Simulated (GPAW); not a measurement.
## MgI2 (2H monolayer): G0W0 on several meshes in GPAW

Wanted: mesh dependence and cost of G0W0 for MgI2 (2H monolayer).

Program: GPAW 26.7.0. Level of theory: LDA and many-body steps on it, plane waves. Results are calculated unless marked as measured.

Report form: the programs' logs are mostly left out.

## 1. The starting structure

The cell holds 3 atoms: 1 Mg and 2 I. Cell: a = 3.981 Å, b = 3.981 Å, c = 14.600 Å, α = 90.0°, β = 90.0°, γ = 120.0°. Vacuum lies along c.

As a file:

```xyz
3
Lattice="3.9807 0.0000 0.0000 -1.9903 3.4474 0.0000 0.0000 0.0000 14.6000" Properties=species:S:1:pos:R:3
Mg    0.0000    2.2982    7.3000
I     1.9903    1.1491    9.1214
I     1.9903    1.1491    5.4786
```

The structure was relaxed with LDA. The runs that relaxed it are not among those shown. Spin-orbit coupling is left out unless a step names it.

## 2. Empty states on the mesh, 9×9×1 mesh, 335 bands

This step: GPAW 26.7.0; DFT, LDA, plane waves, PAW.

The sums over transitions need many empty states on a uniform mesh; this step solves for them.

run.py reads:

```python
import json
import numpy as np
from gpaw.mpi import world
from gpaw import GPAW

calc = GPAW('gs.gpw').fixed_density(kpts={'size': (9, 9, 1), 'gamma': True},
    parallel={'domain': 1, 'band': 1},
    txt='nscf.txt')
calc.diagonalize_full_hamiltonian(nbands=335)
calc.write('full.gpw', mode='all')
res = {}
kpts = calc.get_ibz_k_points()
res['kpts'] = kpts
res['eigenvalues'] = [calc.get_eigenvalues(kpt=k) for k in range(len(kpts))]
res['n_electrons'] = calc.get_number_of_electrons()

if world.rank == 0:
    with open('result.json', 'w') as f:
        json.dump(res, f, default=lambda x: x.tolist())
```

Started as:

```sh
$ mpirun -n 4 gpaw python run.py
```

The job ended after 4.1 min (4 MPI ranks of Arm Neoverse V1, shared host; peak memory 6.9 GiB; 16 min of CPU time).

Numbers from this step:

| Property | Result |
| --- | --- |
| gap | 2.867 eV |
| k of the valence top | 0, 0, 0 |
| k of the conduction bottom | 0.4444, 0, 0 |
| least direct gap | 3.040 eV |
| k points computed | 12 |
| lowest point of the top converged band, above the valence top | 78.5774 eV |

On this mesh the gap is 2.867 eV.

## 3. 9×9×1

Now the one-shot GW correction: screening in the RPA, then the self-energy of the levels asked for.

This step: G0W0 on LDA, plane waves, PAW.

run.py reads:

```python
import json
import numpy as np
from gpaw.mpi import world
from gpaw.response.g0w0 import G0W0

gw = G0W0('full.gpw',
    filename='gw',
    kpts=[0, 9],
    bands=(10, 14),
    ecut=48,
    nbands=151,
    truncation='2D',
    integrate_gamma='sphere',
    q0_correction=True,
    frequencies={'type': 'nonlinear', 'domega0': 0.15, 'omega2': 15.0},
    eta=0.1,
    nblocksmax=True)
gw.calculate()
res = {mode: {k: v for k, v in r.items() if k != 'sigma_eskwn'}
       for mode, r in gw.all_results.items()}

if world.rank == 0:
    with open('result.json', 'w') as f:
        json.dump(res, f, default=lambda x: x.tolist())
```

Started as:

```sh
$ mpirun -n 4 gpaw python run.py
```

The job ended after 2.7 min (4 MPI ranks; peak memory 2.1 GiB; 11 min of CPU time).

Numbers from this step:

- G0W0 gap on the points computed: 4.832 eV
- least direct G0W0 gap on the computed points: 5.020 eV
- Z at the valence top: 0.8016
- Z at the conduction bottom: 0.8169
- starting gap on the mesh: 2.867 eV
- k of the valence top: 0, 0, 0
- k of the conduction bottom: 0.4444, 0, 0

The gap on the mesh goes from 2.87 eV to 4.83 eV, a correction of +1.97 eV.

## 4. Empty states on the mesh, 6×6×1 mesh, 161 bands

This step: DFT, LDA, plane waves, PAW.

run.py reads:

```python
import json
import numpy as np
from gpaw.mpi import world
from gpaw import GPAW

calc = GPAW('gs.gpw').fixed_density(kpts={'size': (6, 6, 1), 'gamma': True},
    nbands=187,
    convergence={'bands': 161},
    txt='nscf.txt')
calc.write('full.gpw', mode='all')
res = {}
kpts = calc.get_ibz_k_points()
res['kpts'] = kpts
res['eigenvalues'] = [calc.get_eigenvalues(kpt=k) for k in range(len(kpts))]
res['n_electrons'] = calc.get_number_of_electrons()

if world.rank == 0:
    with open('result.json', 'w') as f:
        json.dump(res, f, default=lambda x: x.tolist())
```

Started as:

```sh
$ mpirun -n 4 gpaw python run.py
```

Run time: 48 s. Hardware: 4 MPI ranks; peak memory 0.99 GiB; 3.2 min of CPU time.

This step gave:

```yaml
gap: 2.781 eV
k_of_the_valence_top: 0, 0, 0
k_of_the_conduction_bottom: 0.5, 0.5, 0
least_direct_gap: 3.040 eV
k_points_computed: 7
lowest_point_of_the_top_converged_band_above_the_valence_top: 47.02 eV
```

On this mesh the gap is 2.781 eV.

## 5. 6×6×1

This step: G0W0 on LDA, plane waves, PAW.

run.py reads:

```python
import json
import numpy as np
from gpaw.mpi import world
from gpaw.response.g0w0 import G0W0

gw = G0W0('full.gpw',
    filename='gw',
    kpts=[0, 6],
    bands=(10, 14),
    ecut=48,
    nbands=151,
    truncation='2D',
    integrate_gamma='sphere',
    q0_correction=True,
    frequencies={'type': 'nonlinear', 'domega0': 0.15, 'omega2': 15.0},
    eta=0.1,
    nblocksmax=True)
gw.calculate()
res = {mode: {k: v for k, v in r.items() if k != 'sigma_eskwn'}
       for mode, r in gw.all_results.items()}

if world.rank == 0:
    with open('result.json', 'w') as f:
        json.dump(res, f, default=lambda x: x.tolist())
```

Started as:

```sh
$ mpirun -n 4 gpaw python run.py
```

It took 51 s on 4 MPI ranks; peak memory 1.5 GiB; 3.4 min of CPU time.

Numbers from this step:

* G0W0 gap on the points computed: 4.720 eV
* least direct G0W0 gap on the computed points: 4.997 eV
* Z at the valence top: 0.8008
* Z at the conduction bottom: 0.8170
* starting gap on the mesh: 2.781 eV
* k of the valence top: 0, 0, 0
* k of the conduction bottom: 0.5, 0.5, 0

Against G0W0 in GPAW (9×9×1 mesh, 151 bands, screening to 48 eV, full frequency, Hilbert transform), the gap moves by −0.112 eV.

## 6. Side by side

Times are wall times on 4 MPI ranks of Arm Neoverse V1, shared host, good to a factor of about two.

| run | mesh | bands | screening cutoff (eV) | DFT gap (eV) | gap on the mesh (eV) | direct (eV) | time |
| --- | --- | --- | --- | --- | --- | --- | --- |
| 9×9×1 | 9×9×1 | 151 | 48 | 2.867 | 4.832 | 5.020 | 2.7 min |
| 6×6×1 | 6×6×1 | 151 | 48 | 2.781 | 4.720 | 4.997 | 51 s |

## 7. Results

```
9×9×1        : 4.832 eV
6×6×1        : 4.720 eV
known limits : not at the basis limit; no spin-orbit coupling
```

6×6×1: −0.112 eV against 9×9×1, −0.085 eV of it in the start. Bands and cutoff are finite, so the gap is not at the basis limit. The miss can reach some tenths of an eV and take either sign; the mesh is an error of its own. These stock PAW sets were not made for GW; the filled d or f shell of I lies in the frozen core, which bears on start and correction. In the G0W0 runs levels were corrected at 2 k points alone, so a gap called «on the mesh» is the least over those, and an edge elsewhere would be missed. The many-body steps are scalar-relativistic: spin-orbit coupling is not in them.

[Paths, hosts, dates, memory and timing lines, banners, echoed tables and standing remarks are left out of the program output.]

[Logs are printed without paths, hosts, clocks, repeated set-up lines and the standing remarks that a program may print on its own settings, such as how far it seeks lower states.]

[Runs of the session that timed out or met a known fault of the program may be left out.]

[Hosts, paths, dates, database ids (printed as entryN), source tags and the programs' standing remarks are cut or masked in the printed files.]
